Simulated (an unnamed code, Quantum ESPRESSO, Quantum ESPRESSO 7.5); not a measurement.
# 1T-PdTe2, layer by layer

Aim: screening, gap and ionisation potential of 1T-PdTe2 against the number of layers.

Calculated with Quantum ESPRESSO 7.5; plane-wave DFT, vdW-DF-cx, GBRV ultrasoft pseudopotentials made under PBE (geometry by the unnamed code with PAW datasets; geometry under PBE and PBE-D3(BJ)).

### Step 1. The structure

The cell holds 3 atoms: 2 Te and 1 Pd. Its edges and angles: a = 4.030 Å, b = 4.030 Å, c = 19.541 Å, α = 90.0°, β = 90.0°, γ = 120.0°. It derives from PdTe2. Vacuum lies along c.

### Step 2. Relaxation with the unnamed code, 1 layer

The geometry comes first, from a plane-wave PAW code, so that the later runs on this slab share one structure.

input.yaml

```yaml
crystal:
  lattice:
    - [4.03, 0.0, 0.0]
    - [-2.015, 3.4900823773, 0.0]
    - [0.0, 0.0, 19.5409979667]
  atoms:
    - { symbol: Te, position: [0.6666666667, 0.3333333333, 0.4349829018] }
    - { symbol: Pd, position: [0.0, 0.0, 0.5] }
    - { symbol: Te, position: [0.3333333333, 0.6666666667, 0.5650170982] }
kpoints:
  mp_grid: { grid: [6, 6, 1] }
hamiltonian:
  xc: pbe
scf:
  occupations: { method: fermi_dirac, width: 0.05 }
  convergence: { dr2_threshold: 1.0e-08 }
efield:
  axis: 3
  dipole_correction: true
  ramp_position: 0.97
  ramp_width: 0.04
relax:
  f_tol: 0.01
  cell: { fix: [c, alpha, beta] }
output:
  write_potential: true
  write_density: true
  volumetric_format: npy
```

Run with:

```console
dft run input.yaml --threads 4 --pin off --max-ram 8192MiB --backend cpu --events-out ev --progress --plain --runs-dir out
```

Numbers of over 12 decimals in the logs are rounded to 6 here.

What it wrote:

```text
Warning: relax.cell: scf.convergence.dr2_threshold = 1e-8 eV is looser than the 3e-10 eV advised for a relaxation that steers and ends on the stress (1e-10 eV for each atom of the cell: 3). What an SCF threshold leaves in a stress goes as its square root, and in the free energy as the threshold itself, and one threshold admits the most on a small cell: [figures from the program's tests cut] Set scf.convergence.dr2_threshold to 3e-10 eV or tighter. The threshold is an SCF's pass mark: one that does not reach it within its budget of iterations ends unconverged, or closes short of it on a stop that the run arms, and scf.convergence.dr2_threshold's page says what that costs each kind of run
Engine: dft, aarch64-unknown-linux-gnu
Pseudopotentials: kind: paw
Pseudopotential: Te, paw, valence charge 16, recommended cutoff 420 eV (normal), Te.paw
Pseudopotential: Pd, paw, valence charge 18, recommended cutoff 420 eV (normal), Pd.paw
Functional definition: PBE
  parameter kappa = 0.804
  parameter beta = 0.066725
  exchange = pbe_x(kappa = kappa, mu = beta*pi^2/3)
  correlation = pbe_c(beta = beta)
Crystal: 3 atoms, lattice volume = 274.845 Å³
Basis set: ecut = 420 eV, 5393 PW (Γ), exchange–correlation on 54×54×270 points (8 copies of the dense FFT grid, shifted against one another)
Bands: 30, of which v1, the nominal top of the filled ones, is band 25 counted from 1 (24 counted from 0)
Symmetry: 6 space group operations
k-points: 7 of 36 (time reversal used)
Non-local potential: Te, projectors of the file, l = 0: 2, l = 1: 2, l = 2: 2, l = 3: 2
Non-local potential: Pd, projectors of the file, l = 0: 2, l = 1: 2, l = 2: 2, l = 3: 1
PAW form: soft (Blöchl's): semilocal exchange-correlation on the pseudo side does not see the compensation charge
PAW one-centre angular grid: Te, 590 points (default); XC on 64 Gauss nodes
PAW one-centre angular grid: Pd, 590 points (default); XC on 64 Gauss nodes
Initial density: superposition of atomic densities (neutral atoms: chi_scale 0, normalization atom), corrected by the library's trained network
Initial wavefunctions: pseudopotential atomic-orbital guess
Functional: x = pbe(κ = 0.804, μ = 0.219515), c = pbe(β = 0.066725)
SCF iter   1: F=—  HF=-20933.376958 eV  |F-HF|=—  |Δ(HF+E_count)|=         —  Δρ=2.41e-3  dr2=2.63e-2  ethr=1.77e-3  p=0.000 e·Å  D=4.16e-5 V/Å  ΔV_dip=-0.00 eV  dr2_dipole=4.68e-8  V_vac-E_F(+/−)=4.48/4.48 eV  ⟨swp⟩=10.0  Hψ=1104  notcnv=0
efield: sawtooth ramp at fractional position 0.9700 (set: `efield.ramp_position`, or a place that a band, a saddle search or an elastic batch's reference lends), width 0.0400; the density the first Hamiltonian is built on has a dipole p = 0.000 e·Å; the dipole correction subtracts the counter field D = 4.16e-5 V/Å, which shifts the + side's vacuum level by -0.00 eV against the − side's; the planar-averaged density in the ramp window peaks in size at 7.3e-6 e/Å³
preconditioner: auto → Resta (q_TF=auto, 2.054 Å⁻¹)  ε∞=2.6  [insulator: Δε(μ)=0.704 eV  Ē_g=8.320 eV  σ=0.050 eV  W_gap=1.00  n_scr=54 (ndim 8)  ℏωp=10.5 eV  f_vac=0.683  D(μ)=0.01/eV (n_scr^D=0)  ε∞_Penn≈2.6  vacuum switching on, ρ_ref=5.0e-3 e/Å³]
SCF iter   2: F=—  HF=-20933.377527 eV  |F-HF|=—  |Δ(HF+E_count)|=   5.69e-4  Δρ=2.54e-3  dr2=2.95e-2  ethr=5.25e-5  p=0.000 e·Å  D=8.38e-5 V/Å  ΔV_dip=-0.00 eV  dr2_dipole=4.16e-7  V_vac-E_F(+/−)=4.51/4.51 eV  ⟨swp⟩=2.4  Hψ=471  notcnv=0  defer=1
SCF iter   3: F=—  HF=-20933.373207 eV  |F-HF|=—  |Δ(HF+E_count)|=   4.32e-3  Δρ=5.25e-4  dr2=9.23e-4  ethr=5.25e-5  p=0.000 e·Å  D=4.44e-6 V/Å  ΔV_dip=-0.00 eV  dr2_dipole=4.31e-8  V_vac-E_F(+/−)=4.46/4.46 eV  ⟨swp⟩=2.0  Hψ=284  notcnv=0  defer=1
SCF iter   4: F=—  HF=-20933.373394 eV  |F-HF|=—  |Δ(HF+E_count)|=   1.86e-4  Δρ=2.17e-4  dr2=2.98e-4  ethr=1.85e-6  p=0.000 e·Å  D=1.25e-4 V/Å  ΔV_dip=-0.00 eV  dr2_dipole=2.32e-6  V_vac-E_F(+/−)=4.41/4.42 eV  ⟨swp⟩=3.4  Hψ=475  notcnv=0  defer=1
SCF iter   5: F=—  HF=-20933.373319 eV  |F-HF|=—  |Δ(HF+E_count)|=   7.46e-5  Δρ=6.78e-5  dr2=4.78e-5  ethr=5.95e-7  p=-0.000 e·Å  D=-1.66e-4 V/Å  ΔV_dip=0.00 eV  dr2_dipole=3.73e-6  V_vac-E_F(+/−)=4.42/4.42 eV  ⟨swp⟩=2.1  Hψ=287  notcnv=0  defer=1
SCF iter   6: F=—  HF=-20933.373333 eV  |F-HF|=—  |Δ(HF+E_count)|=   1.35e-5  Δρ=5.65e-5  dr2=8.47e-5  ethr=9.57e-8  p=0.001 e·Å  D=3.93e-4 V/Å  ΔV_dip=-0.01 eV  dr2_dipole=2.12e-5  V_vac-E_F(+/−)=4.42/4.43 eV  ⟨swp⟩=2.0  Hψ=260  notcnv=0  defer=1
SCF iter   7: F=—  HF=-20933.373327 eV  |F-HF|=—  |Δ(HF+E_count)|=   5.62e-6  Δρ=1.30e-5  dr2=8.51e-7  ethr=9.57e-8  p=-0.000 e·Å  D=-3.13e-5 V/Å  ΔV_dip=0.00 eV  dr2_dipole=1.04e-7  V_vac-E_F(+/−)=4.42/4.42 eV  ⟨swp⟩=1.9  Hψ=223  notcnv=0  defer=1
SCF iter   8: F=—  HF=-20933.373362 eV  |F-HF|=—  |Δ(HF+E_count)|=   3.48e-5  Δρ=4.88e-6  dr2=2.04e-7  ethr=1.70e-9  p=-0.000 e·Å  D=-5.11e-6 V/Å  ΔV_dip=0.00 eV  dr2_dipole=9.29e-9  V_vac-E_F(+/−)=4.42/4.42 eV  ⟨swp⟩=2.1  Hψ=291  notcnv=0  defer=1
SCF iter   9: F=—  HF=-20933.373362 eV  |F-HF|=—  |Δ(HF+E_count)|=   2.52e-8  Δρ=1.57e-6  dr2=1.76e-8  ethr=4.08e-10  p=0.000 e·Å  D=8.97e-7 V/Å  ΔV_dip=-0.00 eV  dr2_dipole=1.32e-10  V_vac-E_F(+/−)=4.42/4.42 eV  ⟨swp⟩=2.0  Hψ=270  notcnv=0  defer=1
SCF iter  10: F=-20933.373362 eV  HF=-20933.373362 eV  |F-HF|=6.73e-10  |Δ(HF+E_count)|=   5.22e-9  Δρ=3.43e-7  dr2=9.35e-10  ethr=2.00e-11  p=0.000 e·Å  D=2.09e-6 V/Å  ΔV_dip=-0.00 eV  dr2_dipole=1.26e-10  V_vac-E_F(+/−)=4.42/4.42 eV  ⟨swp⟩=9.3  Hψ=1303  notcnv=0
SCF 1 converged in 10 iterations: F = -20933.373362 eV  dr2 = 9.35e-10
  greatest PAW one-centre occupation: 0.999 electrons in one spin orbital (limit 2), on the Pd atom at site 1 (counted from 0), in its partial waves of l = 0
relax step   1: F+E_penalty+E_count = -20933.37336176 eV  Δ(F+E_penalty+E_count) = +0.000e0 eV  max|allowed force component| = 9.589e-1 eV/Å  Δτ_max = 0.0000 Å  P = +1.423 GPa  Ω = 274.845 Å³  fix = [c, alpha, beta]  reactions: c +1.421 GPa  (10 SCF iters, accepted)
Crystal: 3 atoms, lattice volume = 278.160 Å³
Basis set: ecut = 420 eV, 5465 PW (Γ), exchange–correlation on 54×54×270 points (8 copies of the dense FFT grid, shifted against one another)
Initial density: handed on by an earlier stage of this run
Initial wavefunctions: those handed on with the density
iter 1 solved again at ethr=6.97e-5 eV; its pass at ethr=3.10e-3 eV (dr2=3.49e-2 eV) is discarded
[...]
relax step   4: F+E_penalty+E_count = -20933.47311920 eV  Δ(F+E_penalty+E_count) = -1.193e-3 eV  max|allowed force component| = 1.298e-2 eV/Å  Δτ_max = 0.0084 Å  P = +0.006 GPa  Ω = 275.822 Å³  energy of the carried Pulay correction = -6.385e-5 eV  fix = [c, alpha, beta]  reactions: c +0.022 GPa  (7 SCF iters, accepted)
[...]
relax step   5: F+E_penalty+E_count = -20933.47316697 eV  Δ(F+E_penalty+E_count) = -4.777e-5 eV  max|allowed force component| = 1.775e-3 eV/Å  Δτ_max = 0.0021 Å  P = -0.003 GPa  Ω = 275.636 Å³  energy of the carried Pulay correction = -5.169e-5 eV  fix = [c, alpha, beta]  reactions: c +0.004 GPa  (7 SCF iters, accepted)
Initial wavefunctions: pseudopotential atomic-orbital guess (no wavefunctions were taken with the density)
iter 1 solved again at ethr=3.44e-6 eV; its pass at ethr=3.10e-3 eV (dr2=1.72e-3 eV) is discarded
SCF iter   1: F=—  HF=-20933.471949 eV  |F-HF|=—  |Δ(HF+E_count)|=         —  Δρ=5.50e-5  dr2=2.09e-7  ethr=3.44e-6  p=-0.000 e·Å  D=-3.10e-6 V/Å  ΔV_dip=0.00 eV  dr2_dipole=4.51e-11  V_vac-E_F(+/−)=4.46/4.46 eV  ⟨swp⟩=3.0  Hψ=1540  notcnv=0
efield: sawtooth ramp at fractional position 0.9700 (set: `efield.ramp_position`, or a place that a band, a saddle search or an elastic batch's reference lends), width 0.0400; the density the first Hamiltonian is built on has a dipole p = -0.000 e·Å; the dipole correction subtracts the counter field D = -3.10e-6 V/Å, which shifts the + side's vacuum level by +0.00 eV against the − side's; the planar-averaged density in the ramp window peaks in size at 2.4e-6 e/Å³
eigensolver tolerance schedule: the retry pair's looser diagonalisation over-reported the residual by 8240.27 of it (diagonalisation noise at an unbounded share of the residual, at the tolerance the schedule requests for it); recorded, not acted on — ethr = c·dr2/N_el stays at c = 1.0e-1
preconditioner: auto → Resta (q_TF=auto, 2.053 Å⁻¹)  ε∞=2.7  [insulator: Δε(μ)=0.491 eV  Ē_g=8.074 eV  σ=0.050 eV  W_gap=0.98  n_scr=54 (ndim 8)  ℏωp=10.5 eV  f_vac=0.672  D(μ)=0.06/eV (n_scr^D=0)  ε∞_Penn≈2.7  vacuum switching on, ρ_ref=4.7e-3 e/Å³]
SCF iter   2: F=—  HF=-20933.472764 eV  |F-HF|=—  |Δ(HF+E_count)|=   8.15e-4  Δρ=2.76e-5  dr2=6.45e-8  ethr=4.17e-10  p=-0.000 e·Å  D=-1.57e-6 V/Å  ΔV_dip=0.00 eV  dr2_dipole=6.65e-11  V_vac-E_F(+/−)=4.46/4.46 eV  ⟨swp⟩=4.0  Hψ=528  notcnv=0
SCF iter   3: F=—  HF=-20933.473135 eV  |F-HF|=—  |Δ(HF+E_count)|=   3.70e-4  Δρ=9.90e-6  dr2=7.61e-8  ethr=1.29e-10  p=-0.000 e·Å  D=-4.09e-6 V/Å  ΔV_dip=0.00 eV  dr2_dipole=6.02e-10  V_vac-E_F(+/−)=4.46/4.46 eV  ⟨swp⟩=3.4  Hψ=376  notcnv=0
iter 4 met the thresholds in force, and the SCF goes on: an eigenvalue changes by 4.67 meV, over its tolerance of 3.16 meV (output.eigenvalues, Limitations)
SCF iter   4: F=-20933.473225 eV  HF=-20933.473210 eV  |F-HF|=1.46e-5  |Δ(HF+E_count)|=   7.57e-5  Δρ=2.81e-6  dr2=7.09e-9  ethr=2.00e-11  p=-0.000 e·Å  D=-6.30e-7 V/Å  ΔV_dip=0.00 eV  dr2_dipole=6.38e-10  V_vac-E_F(+/−)=4.46/4.46 eV  ⟨swp⟩=12.3  Hψ=1582  notcnv=0
SCF iter   5: F=-20933.473225 eV  HF=-20933.473223 eV  |F-HF|=1.75e-6  |Δ(HF+E_count)|=   1.29e-5  Δρ=9.05e-7  dr2=1.02e-8  ethr=1.42e-11  p=-0.000 e·Å  D=-6.02e-6 V/Å  ΔV_dip=0.00 eV  dr2_dipole=2.60e-9  V_vac-E_F(+/−)=4.46/4.46 eV  ⟨swp⟩=2.6  Hψ=281  notcnv=0
SCF iter   6: F=-20933.473225 eV  HF=-20933.473225 eV  |F-HF|=2.99e-7  |Δ(HF+E_count)|=   1.47e-6  Δρ=2.54e-7  dr2=1.25e-10  ethr=1.42e-11  p=-0.000 e·Å  D=-2.47e-6 V/Å  ΔV_dip=0.00 eV  dr2_dipole=1.12e-12  V_vac-E_F(+/−)=4.46/4.46 eV  ⟨swp⟩=9.4  Hψ=1294  notcnv=0
SCF 6 converged in 6 iterations: F = -20933.473225 eV  dr2 = 1.25e-10
relax step   6: F+E_penalty+E_count = -20933.47322494 eV  Δ(F+E_penalty+E_count) = -5.797e-5 eV  max|allowed force component| = 1.775e-3 eV/Å  Δτ_max = 0.0000 Å  P = -0.003 GPa  Ω = 275.636 Å³  fix = [c, alpha, beta]  reactions: c +0.003 GPa  stress off target by 5.98e-3 GPa on what of the cell is left free  SCF on the basis re-selected at this cell (its energy is not comparable with the rows above)  (6 SCF iters)
basis re-selected at this cell: Δ(F+E_penalty+E_count) = -5.797e-5 eV, ΔP = -0.000 GPa vs the last step (what re-selecting the basis moved, of the pressure what is left beyond the Pulay correction that the steps carried, after the strain that the cell walked since its last selection, with what the two solves' SCF thresholds leave and, on support functions, any second-order correction that the steps lacked; it is no m [...]
WARN: The input density's exchange-correlation potential varies sharply where the density is thin. Do not read a vacuum level from v_tot or v_xc, or from such a field of the output density. On a cell that repeats whose density bears no net charge and no dipole along the vacuum's axis use v_es (v_loc + v_h of the components); under efield.dipole_correction with no amplitude use v_es + v_field, which holds any external [...]
SCF converged after 6 iterations
an eigenvalue changed by more than its tolerance at an iteration that met the thresholds in force, so the SCF went on 1 time: the last check found none over its tolerance
Free energy (F): -20933.473225 eV
Harris-Foulkes:  -20933.473225 eV  (|F-HF|=2.99e-7)
Internal energy: -20933.472200 eV  (E = F + TS)
E sigma→0 (E₀):  -20933.472712 eV
Entropy (-TS):   -0.001025 eV (-0.342 meV/atom)
Fermi energy:    0.157767 eV
Dipole field:    D = -0.000001 V/Å  (p = -0.000002 e·Å, saw-weighted, corrected)
Work function:   Φ+ = 4.4591 eV   Φ− = 4.4591 eV
Levels:          The Fermi level and band energies are counted from a zero that moves with the ramp; work functions are not
--- Per-component energies (eV) ---
  E_band       = -1320.521100
  E_kinetic    = 873.243195
  E_local      = -37069.651868  (includes V_loc(G=0)·N_el)
  E_nonlocal   = -404.588019
  E_hartree    = 18394.308230
  E_xc         = -416.667229
  E_vxc        = -419.072763  (∫ρ·V_xc dr)
  E_paw        = -13074.665625  (= ΣΔE_a)
  E_vpaw       = -1089.067214  (= ΣTr[D̂ρ^β])
  E_aug_tail   = -0.000157  (compensation charges beyond the density's cutoff)
  E_efield     = 0.000000  (sawtooth field / dipole correction)
  E_vefield    = 0.000012  (∫n·V_field dr)
  E_ewald      = 10764.549273
  E_smearing   = -0.001025  (= −TS)
  E_closure    = 0.000000  (closes the sum)
  Σ components = -20933.473225   (vs F -20933.473225, Δ=0.00e0)
--- Forces (eV/Å), atoms counted from 1 ---
  atom   1  Te     0.00000000     0.00000000    -0.00176999
  atom   2  Pd     0.00000000     0.00000000    -0.00000505
  atom   3  Te     0.00000000    -0.00000000     0.00177538
  max |Σ_I F_I| component: 3.41e-7 eV/Å
--- Stress (GPa, compression-positive) ---
       -0.005976      -0.000000       0.000000
       -0.000000      -0.005976       0.000000
        0.000000       0.000000       0.002872
  P = ⅓ Tr σ = -0.0030 GPa (-0.030 kbar)
--- Band table (eV; the first three rows and the last of 7) ---
  k-point 0: bands = [... 21 lower, -1.9869, -0.6877, -0.0536, -0.0536, 1.6051, 1.6051, 3.8247, 4.0246, ... 1 higher]
  k-point 1: bands = [... 21 lower, -2.2996, -1.0544, -0.4657, -0.3115, 0.4379, 1.4547, 4.2785, 4.4756, ... 1 higher]
  k-point 2: bands = [... 21 lower, -2.7690, -2.2673, -1.4447, -1.0973, 0.6482, 1.4202, 3.8592, 5.0194, ... 1 higher]
  k-point 6: bands = [... 21 lower, -3.2778, -2.4197, -2.0384, -2.0384, 0.5714, 0.5714, 5.0021, 6.4338, ... 1 higher]
--- Relaxed structure (5 steps of the walk, 5 accepted, 1 SCFs on fresh bases) ---
  F+E_penalty+E_count = -20933.47322494 eV   max|allowed force component| = 1.775e-3 eV/Å   (the final SCF, on the basis selected at the relaxed cell)
  cell:  # Å, volume = 275.6359 Å³
    - [4.035796, 0, 0]
    - [-2.017898, 3.495102, 0]
    - [0, 0, 19.5409979667]
  atoms:
    - { symbol: Te, position: [0.666667, 0.333333, 0.429699] }
    - { symbol: Pd, position: [0, 0, 0.500000] }
    - { symbol: Te, position: [0.333333, 0.666667, 0.570301] }
```

Elapsed: 8.4 s, on 4 threads of Arm Neoverse V1, shared host; peak memory 0.56 GiB; 31 s of CPU time.

Step by step:

```
step  energy less that of the first step (eV)  largest force component (eV/Å)  pressure (GPa)  volume (Å³)
   1                                   0.0000                          0.9589            1.42       274.84
   2                                  -0.0193                          0.7466           -1.15       278.16
   3                                  -0.0986                          0.0859           -0.17       276.72
   4                                  -0.0998                          0.0130            0.01       275.82
   5                                  -0.0998                          0.0018            0.00       275.64
  6*                                  -0.0999                          0.0018            0.00       275.64
```

Relaxation steps marked * repeat the geometry before them on a plane-wave basis chosen anew for their cell, so energy and pressure can jump there.

```
cell as run  before  after  change
      a (Å)   4.030  4.036  +0.1 %
      b (Å)   4.030  4.036  +0.1 %
```

The atoms that moved most (Å, along periodic axes as changes of fractional coordinates times the final cell, across vacuum about the mean position):

```
atom     dx     dy      dz  length
 Te1  0.000  0.000  -0.103   0.103
 Te3  0.000  0.000   0.103   0.103
```

The relaxed structure:

```cif
data_structure
_symmetry_space_group_name_H-M 'P 1'
_symmetry_Int_Tables_number 1
_cell_length_a 4.0358
_cell_length_b 4.0358
_cell_length_c 19.5410
_cell_angle_alpha 90.000
_cell_angle_beta 90.000
_cell_angle_gamma 120.000
_cell_volume 275.64
loop_
_atom_site_label
_atom_site_type_symbol
_atom_site_fract_x
_atom_site_fract_y
_atom_site_fract_z
_atom_site_occupancy
Te1 Te 0.66667 0.33333 0.42970 1
Pd2 Pd 0.00000 0.00000 0.50000 1
Te3 Te 0.33333 0.66667 0.57030 1
```

Read from the output:

* free energy: -20933.4732 eV
* energy at zero smearing: -20933.4727 eV
* smearing term TS: 0.001025 eV
* Fermi energy: 0.1578 eV
* gap by band count: 0.4915 eV
* symmetry operations: 6
* dipole along the normal: -1.92e-6 e·Å
* vacuum level at the upper face over a Fermi level inside the gap: 4.459 eV
* vacuum level at the lower face over a Fermi level inside the gap: 4.459 eV

(Part 1 of 8 ends here.)

[Logs are printed without paths, hosts, clocks, repeated set-up lines and the standing remarks that a program may print on its own settings, such as how far it seeks lower states.]

[Hosts, paths, dates, database ids (printed as entryN), source tags and the programs' standing remarks are cut or masked in the printed files.]

[Maps of the electrostatic potential energy from the unnamed code leave out the sawtooth potential of an applied field or a dipole correction, so their vacuum need not be flat; planar profiles and work functions include it.]
